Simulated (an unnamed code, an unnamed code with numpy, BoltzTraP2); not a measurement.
# Sr2TeO (invented, alpha-NaFeO2 type): deformation potentials from strained cells

Wanted: volume and shear deformation potentials of Sr2TeO (invented, alpha-NaFeO2 type), with elastic constants from the same runs. The cell was relaxed beforehand at this level; its volume lies 5.5 % under that of the starting entry.

Program: the unnamed code. Level of theory: DFT PBEsol, scalar-relativistic, plane waves, PAW. Results are calculated unless marked as measured.

Most raw output is cut from this account.

**1. Starting point**

It takes space group R-3m (No. 166, trigonal). Conventional cell: a = 4.075 Å, b = 4.075 Å, c = 20.973 Å, α = 90.00°, β = 90.00°, γ = 120.00°. O has 6 Sr at 2.72 Å nearest. Nearest to Te lie 6 Sr at 3.17 Å. Nearest to Sr lie 3 O at 2.72 Å and 3 Te at 3.17 Å. Farther neighbours and most contacts between anions are not listed.

**2. Tighter thresholds**

The runs that follow take small differences, which need a base closer to rest than an ordinary relaxation gives.

File input.yaml:

```yaml
crystal:
  lattice:
    - [2.0377119511, 1.1764735435, 6.99087585]
    - [-2.0377119511, 1.1764735435, 6.99087585]
    - [0.0, -2.352947087, 6.99087585]
  atoms:
    - { symbol: O, position: [1.0, 0.0, 0.0] }
    - { symbol: Te, position: [0.5, 0.5, 0.5] }
    - { symbol: Sr, position: [0.268271755, 0.268271755, 0.268271755] }
    - { symbol: Sr, position: [0.731728245, 0.731728245, 0.731728245] }
kpoints:
  mp_grid: { grid: [9, 9, 9] }
hamiltonian:
  xc: pbesol
scf:
  occupations: { method: fixed }
output:
  forces: true
  stress: true
  eigenvalues: true
relax:
  adjacent_minimum: "off"
  f_tol: 0.001
  max_steps: 60
  cell: { stress_tol: 0.01 }
```

On the command line:

```sh
$ dft run input.yaml --threads 2 --pin off --max-ram 5120MiB --backend cpu --events-out ev --progress --plain --runs-dir out
```

The job ended after 22 s (2 threads of Intel Xeon Platinum 8488C (Sapphire Rapids), shared host; peak memory 0.57 GiB; 42 s of CPU time).

Little changed from the start: no atom moved by 0.005 Å and no cell edge by 0.1 %.

This step gave:

```yaml
free_energy: -14452.2802 eV
pressure: -6.82e-4 GPa
energy_per_atom: -3613.0701 eV
volume_per_atom: 25.14 Å³
vbm_k: 0, 0, 0
cbm_k: 0.1111, -0.4444, -0.4444
gap_on_the_ground_state_mesh: 0.8768 eV
direct_gap_on_the_ground_state_mesh: 1.035 eV
```

**3. Curvature at the band edges**

Central differences along 13 directions give the curvature at each extremum. Two step lengths are used, which the caption names.

File input.yaml:

```yaml
crystal:
  lattice:
    - [2.0374168227, 1.176303151, 6.9923302999]
    - [-2.0374168227, 1.176303151, 6.9923302999]
    - [0.0, -2.3526063021, 6.9923302999]
  atoms:
    - { symbol: O, position: [1.0, 0.0, 0.0] }
    - { symbol: Te, position: [0.5, 0.5, 0.5] }
    - { symbol: Sr, position: [0.2682691391, 0.2682691391, 0.2682691391] }
    - { symbol: Sr, position: [0.7317308609, 0.7317308609, 0.7317308609] }
kpoints:
  mp_grid: { grid: [9, 9, 9] }
hamiltonian:
  xc: pbesol
scf:
  occupations: { method: gaussian, width: 0.01 }
  n_extra_bands: 10
output:
  eigenvalues: true
  eigenstates:
    kpoints:
      - [0.0, -0.5, -0.5]
      - [0.00259412, -0.50259412, -0.5]
      - [0.001497716, -0.498502284, -0.502995431]
      - [0.008902911, -0.491097089, -0.491097089]
      - [0.002893365, -0.500775275, -0.50211809]
      - [0.000775275, -0.502893365, -0.49788191]
      - [0.008129629, -0.495539011, -0.493704691]
      - [-0.004460989, -0.508129629, -0.506295309]
      [... 151 more points cut here ...]
checkpoint:
  read: start.run
  write: ck
  compress: false
  write_wavefunctions: false
  write_every: 100000
```

The job ended after 10 s (2 threads; peak memory 0.56 GiB; 20 s of CPU time).

This step gave:

```yaml
gap: 0.8402 eV
least_direct_gap_at_the_extrema: 1.035 eV
```

Principal masses from central differences at 0.008 and 0.03 1/Å; none where several bands meet, where no mass tensor could be fitted or where the gap at the point is too small for a parabola. Band extrema:

```csv
band,point,k1,k2,k3,valleys in the zone,degeneracy,E - E_VBM (eV),direct gap there (eV),m1 (m_e),m2 (m_e),m3 (m_e),DOS mass of one valley (m_e),conductivity mass (m_e),non-parabolicity (1/eV)
conduction,F,0,-0.5,-0.5,3,1,0.8402,1.714,0.231,0.387,1.48,0.51,0.395,-
conduction,Γ,0,0,0,1,1,1.035,1.035,0.218,0.36,0.36,0.305,0.296,-
valence,Γ,0,0,0,1,2,0,1.035,-,-,-,-,-,-
```

The refined gap is 0.840 eV, 37 meV under the value on the ground-state mesh, which misses an extremum. Spin–orbit coupling is left out, and with these heavy atoms it can move the edges and change the masses.

**4. Strained cell: uniform, +0.5 %**

Uniform scaling of the cell gives the volume potentials and the stiffness against it.

The cell differs from the one that the last finished run ended in (a 7.377 → 7.414 Å, b 7.377 → 7.414 Å, c 7.377 → 7.414 Å).

File input.yaml:

```yaml
crystal:
  lattice:
    - [2.0476039068, 1.1821846668, 7.0272919514]
    - [-2.0476039068, 1.1821846668, 7.0272919514]
    - [0.0, -2.3643693336, 7.0272919514]
  atoms:
    - { symbol: O, position: [1.0, 0.0, 0.0] }
    - { symbol: Te, position: [0.5, 0.5, 0.5] }
    - { symbol: Sr, position: [0.2682691391, 0.2682691391, 0.2682691391] }
    - { symbol: Sr, position: [0.7317308609, 0.7317308609, 0.7317308609] }
kpoints:
  mp_grid: { grid: [6, 6, 6] }
hamiltonian:
  xc: pbesol
scf:
  occupations: { method: gaussian, width: 0.01 }
  n_extra_bands: 8
output:
  forces: true
  stress: true
  eigenvalues: true
  eigenstates:
    kpoints:
      - [0.0, 0.5, 0.5]
      - [0.5, 0.0, 0.5]
      - [0.5, 0.5, 0.0]
      - [0.0, 0.0, 0.0]
      - [0.0, 0.0, 0.0]
  write_potential: true
  volumetric_format: npy
relax:
  adjacent_minimum: "off"
  f_tol: 0.002
  max_steps: 30
```

Elapsed: 7 s, on 2 threads; peak memory 0.49 GiB.

No atom moved by 0.005 Å in the relaxation.

From the run's Fermi level; bands 1 to 21 are filled. Levels at the listed points:

```csv
k1,k2,k3,band 19 (eV),band 20 (eV),band 21 (eV),band 22 (eV),band 23 (eV),band 24 (eV)
0,0.5,0.5,-3.008,-2.343,-1.301,0.4447,3.051,3.405
0.5,0,0.5,-3.008,-2.343,-1.301,0.4447,3.051,3.405
0.5,0.5,0,-3.008,-2.343,-1.301,0.4447,3.051,3.405
0,0,0,-2.051,-0.4447,-0.4447,0.5617,2.626,2.626
0,0,0,-2.051,-0.4447,-0.4447,0.5617,2.626,2.626
```

The pressure is -0.73 GPa.

**5. Strained cell: uniform, -0.5 %**

The opposite sign, so that central differences cancel the even orders.

The cell differs from the one that the last finished run ended in (a 7.414 → 7.341 Å, b 7.414 → 7.341 Å, c 7.414 → 7.341 Å).

input.yaml: that of step 4 with these lines changed.

```diff
@@ -2,5 +2,5 @@
   lattice:
-    - [2.0476039068, 1.1821846668, 7.0272919514]
-    - [-2.0476039068, 1.1821846668, 7.0272919514]
-    - [0.0, -2.3643693336, 7.0272919514]
+    - [2.0272297386, 1.1704216353, 6.9573686484]
+    - [-2.0272297386, 1.1704216353, 6.9573686484]
+    - [0.0, -2.3408432706, 6.9573686484]
   atoms:
```

It took 5.6 s on 2 threads; peak memory 0.49 GiB.

Hardly anything moved in the relaxation; the energy changed by under 0.2 meV an atom.

From the run's Fermi level; bands 1 to 21 are filled. Levels at the listed points:

```csv
k1,k2,k3,band 19 (eV),band 20 (eV),band 21 (eV),band 22 (eV),band 23 (eV),band 24 (eV)
0,0.5,0.5,-3.089,-2.358,-1.284,0.3927,3.142,3.481
0.5,0,0.5,-3.089,-2.358,-1.284,0.3927,3.142,3.481
0.5,0.5,0,-3.089,-2.358,-1.284,0.3927,3.142,3.481
0,0,0,-2.071,-0.3926,-0.3926,0.6676,2.623,2.623
0,0,0,-2.071,-0.3926,-0.3926,0.6676,2.623,2.623
```

The pressure is 0.84 GPa.

**6. Strained cell: along x, +0.5 %**

A stretch along x gives the potentials and stresses for that axis.

input.yaml: that of step 5 with these lines changed.

```diff
@@ -2,5 +2,5 @@
   lattice:
-    - [2.0272297386, 1.1704216353, 6.9573686484]
-    - [-2.0272297386, 1.1704216353, 6.9573686484]
-    - [0.0, -2.3408432706, 6.9573686484]
+    - [2.0476039068, 1.176303151, 6.9923302999]
+    - [-2.0476039068, 1.176303151, 6.9923302999]
+    - [0.0, -2.3526063021, 6.9923302999]
   atoms:
```

Wall time 12 s (2 threads); peak memory 0.54 GiB.

The steps of the relaxation:

```csv
step,energy less that of the first step (eV),largest force component (eV/Å)
1,0.0000,0.0211
2,0.0000,0.0391
3,-0.0002,0.0015
```

Forces are held to the 4 operations that the run works with; a distortion that breaks them can't arise in this run.

The relaxed structure:

```cif
data_structure
_symmetry_space_group_name_H-M 'P 1'
_symmetry_Int_Tables_number 1
_cell_length_a 7.3803
_cell_length_b 7.3803
_cell_length_c 7.3775
_cell_angle_alpha 32.098
_cell_angle_beta 32.098
_cell_angle_gamma 32.215
_cell_volume 101.05
loop_
_atom_site_label
_atom_site_type_symbol
_atom_site_fract_x
_atom_site_fract_y
_atom_site_fract_z
_atom_site_occupancy
O1 O 0.00000 0.00000 0.00000 1
Te2 Te 0.50000 0.50000 0.50000 1
Sr3 Sr 0.26705 0.26705 0.27050 1
Sr4 Sr 0.73295 0.73295 0.72950 1
```

From the run's Fermi level; bands 1 to 21 are filled. Levels at the listed points:

```csv
k1,k2,k3,band 19 (eV),band 20 (eV),band 21 (eV),band 22 (eV),band 23 (eV),band 24 (eV)
0,0.5,0.5,-3.021,-2.346,-1.289,0.4363,3.089,3.434
0.5,0,0.5,-3.021,-2.346,-1.289,0.4363,3.089,3.434
0.5,0.5,0,-3.026,-2.339,-1.333,0.4205,3.089,3.453
0,0,0,-2.047,-0.4563,-0.4205,0.6085,2.603,2.637
0,0,0,-2.047,-0.4563,-0.4205,0.6085,2.603,2.637
```

**7. Strained cell: along x, -0.5 %**

The same strain reversed: the difference of the two runs gives the linear term.

The cell differs from the one that the last finished run ended in (γ 32.2 → 31.9°; other edges change by under 0.2 %).

input.yaml: that of step 6 with these lines changed.

```diff
@@ -2,4 +2,4 @@
   lattice:
-    - [2.0476039068, 1.176303151, 6.9923302999]
-    - [-2.0476039068, 1.176303151, 6.9923302999]
+    - [2.0272297386, 1.176303151, 6.9923302999]
+    - [-2.0272297386, 1.176303151, 6.9923302999]
     - [0.0, -2.3526063021, 6.9923302999]
```

Run time: 15 s. Hardware: 2 threads; peak memory 0.54 GiB; 30 s of CPU time.

The steps of the relaxation:

```csv
step,energy less that of the first step (eV),largest force component (eV/Å)
1,0.0000,0.0210
2,-0.0002,0.0105
3,-0.0002,0.0139
4,-0.0002,0.0010
```

Relaxation step 3 was tried and not accepted.

Forces are held to the 4 operations that the run works with; a distortion that breaks them can't arise in this run.

Final coordinates:

```xyz
4
Lattice="2.0272 1.1763 6.9923 -2.0272 1.1763 6.9923 0.0000 -2.3526 6.9923" Properties=species:S:1:pos:R:3 pbc="T T T"
O     2.0272    1.1763    6.9923
Te    0.0000    0.0000   10.4885
Sr    0.0000    0.0084    5.6279
Sr    0.0000   -0.0084   15.3491
```

From the run's Fermi level; bands 1 to 21 are filled. Levels at the listed points:

```csv
k1,k2,k3,band 19 (eV),band 20 (eV),band 21 (eV),band 22 (eV),band 23 (eV),band 24 (eV)
0,0.5,0.5,-3.086,-2.365,-1.308,0.3914,3.094,3.441
0.5,0,0.5,-3.086,-2.365,-1.308,0.3914,3.094,3.441
0.5,0.5,0,-3.082,-2.372,-1.262,0.4076,3.095,3.422
0,0,0,-2.086,-0.4284,-0.3913,0.6088,2.602,2.638
0,0,0,-2.086,-0.4284,-0.3913,0.6088,2.602,2.638
```

**8. Strained cell: along z, +0.5 %**

A stretch along z gives the potentials and stresses for that axis.

The cell differs from the one that the last finished run ended in (a 7.375 → 7.411 Å, b 7.375 → 7.411 Å, c 7.377 → 7.411 Å).

input.yaml: that of step 7 with these lines changed.

```diff
@@ -2,5 +2,5 @@
   lattice:
-    - [2.0272297386, 1.176303151, 6.9923302999]
-    - [-2.0272297386, 1.176303151, 6.9923302999]
-    - [0.0, -2.3526063021, 6.9923302999]
+    - [2.0374168227, 1.176303151, 7.0272919514]
+    - [-2.0374168227, 1.176303151, 7.0272919514]
+    - [0.0, -2.3526063021, 7.0272919514]
   atoms:
```

Wall time 6.7 s (2 threads); peak memory 0.49 GiB; 13 s of CPU time.

From the run's Fermi level; bands 1 to 21 are filled. Levels at the listed points:

```csv
k1,k2,k3,band 19 (eV),band 20 (eV),band 21 (eV),band 22 (eV),band 23 (eV),band 24 (eV)
0,0.5,0.5,-3.066,-2.364,-1.288,0.414,3.06,3.402
0.5,0,0.5,-3.066,-2.364,-1.288,0.414,3.06,3.402
0.5,0.5,0,-3.066,-2.364,-1.288,0.414,3.06,3.402
0,0,0,-2.086,-0.4139,-0.4139,0.5653,2.63,2.63
0,0,0,-2.086,-0.4139,-0.4139,0.5653,2.63,2.63
```

**9. Strained cell: along z, -0.5 %**

The cell differs from the one that the last finished run ended in (a 7.411 → 7.344 Å, b 7.411 → 7.344 Å, c 7.411 → 7.344 Å, α 31.9 → 32.2°, β 31.9 → 32.2°, γ 31.9 → 32.2°).

input.yaml: that of step 8 with these lines changed.

```diff
@@ -2,5 +2,5 @@
   lattice:
-    - [2.0374168227, 1.176303151, 7.0272919514]
-    - [-2.0374168227, 1.176303151, 7.0272919514]
-    - [0.0, -2.3526063021, 7.0272919514]
+    - [2.0374168227, 1.176303151, 6.9573686484]
+    - [-2.0374168227, 1.176303151, 6.9573686484]
+    - [0.0, -2.3526063021, 6.9573686484]
   atoms:
```

It took 6.2 s on 2 threads; peak memory 0.49 GiB.

From the run's Fermi level; bands 1 to 21 are filled. Levels at the listed points:

```csv
k1,k2,k3,band 19 (eV),band 20 (eV),band 21 (eV),band 22 (eV),band 23 (eV),band 24 (eV)
0,0.5,0.5,-3.03,-2.337,-1.298,0.4239,3.134,3.483
0.5,0,0.5,-3.03,-2.337,-1.298,0.4239,3.134,3.483
0.5,0.5,0,-3.03,-2.337,-1.298,0.4239,3.134,3.483
0,0,0,-2.036,-0.4238,-0.4238,0.6636,2.619,2.619
0,0,0,-2.036,-0.4238,-0.4238,0.6636,2.619,2.619
```

**10. Deformation potentials**

Levels of different cells share no zero. Differences between bands need none; single edges are taken against a deep semicore band.

This step: DFT PBEsol, scalar-relativistic, plane waves, PAW (unnamed code with numpy post-processing).

This step gave:

* modulus for uniform scaling (Voigt): 52.5 GPa
* conduction volume potential: 1.716 eV, from the deepest semicore band
* valence volume potential: -1.753 eV, from the deepest semicore band
* longitudinal constants: 74.2, 74.2, 95.3 GPa, along x, y and z of the run's Cartesian frame, ions relaxed
* effective acoustic potentials: 2.2, 3.82 eV, electrons and holes, as the scattering model takes them: the volume part, with a shear part where a uniaxial potential or b and d were obtained; below cubic symmetry the r.m.s. over the strain directions that were run, each counted once
* bulk modulus: 52.5 GPa
* volume deformation potential of the gap: 3.469 eV, dE_gap/dlnV
* pressure coefficient of the gap: -69.1 meV/GPa

Central differences at +-0.005; hydro per unit volume strain; mean over a degenerate set; potential at the nuclei: smooth potential under a Gaussian of 0.2 Å, mean over atoms; neither reference gives absolute potentials. Deformation, by row:

```csv
strain,band,point,kx (Å⁻¹),ky (Å⁻¹),kz (Å⁻¹),"dE/d(strain), from the electrostatic potential at the nuclei (eV)",the same from the deepest semicore band (eV),lowest branch less the mean (eV),highest branch less the mean (eV)
hydro,conduction,F,0.771,0.445,-0.3,-,1.716,-,-
hydro,conduction,Γ,0,0,0,-,-3.55,-,-
hydro,valence,Γ,0,0,0,-,-1.753,0,0
xx,conduction,F,0.771,0.445,-0.3,-,3.788,-,-
xx,conduction,F,0,-0.89,-0.3,-,0.57,-,-
xx,conduction,Γ,0,0,0,-,-0.735,-,-
xx,valence,Γ,0,0,0,-,-3.563,-3.65,3.65
zz,conduction,F,0.771,0.445,-0.3,-,-0.191,-,-
zz,conduction,Γ,0,0,0,-,-9.029,-,-
zz,valence,Γ,0,0,0,-,1.795,0,0
```

One per cent more volume, by uniform scaling, moves the gap of 0.84 eV by +35 meV.

**11. Results**

```yaml
modulus_for_uniform_scaling_voigt: 52.5 GPa
conduction_volume_potential: 1.716 eV, from the deepest semicore band
valence_volume_potential: -1.753 eV, from the deepest semicore band
longitudinal_constants: 74.2, 74.2, 95.3 GPa, along x, y and z of the run's Cartesian frame, ions relaxed
effective_acoustic_potentials: 2.2, 3.82 eV, electrons and holes, as the scattering model takes them: the volume part, with a shear part where a uniaxial potential or b and d were obtained; below cubic symmetry the r.m.s. over the strain directions that were run, each counted once
bulk_modulus: 52.5 GPa
volume_deformation_potential_of_the_gap: 3.469 eV, dE_gap/dlnV
pressure_coefficient_of_the_gap: -69.1 meV/GPa
```

What this shows: The gap changes by 3.47 eV per unit of uniform volume strain, and by -69 meV per GPa of hydrostatic pressure. Uniform shrinking of the cell narrows the gap. Differences between bands need no reference. Shifts of a single edge depend on the reference, and the one used here is not absolute. Spin–orbit coupling is left out, which can shift and split bands of the heavier elements. The structure was built on a prototype and is not known to exist; its stability against other structures was not tested. Heavy hole masses rest on level differences of a few meV, which the changing plane-wave count disturbs at this cutoff; they can be off by a quarter. Below cubic symmetry pressure strains the axes unequally, so the pressure coefficient is built from the potentials along the axes and differs from −a/B.

[Launcher and loader lines and one remark on files are left out of these logs.]

[Logs are printed without paths, hosts, clocks, repeated set-up lines and the standing remarks that a program may print on its own settings, such as how far it seeks lower states.]

[Hosts, paths, dates, database ids (printed as entryN), source tags and the programs' standing remarks are cut or masked in the printed files.]
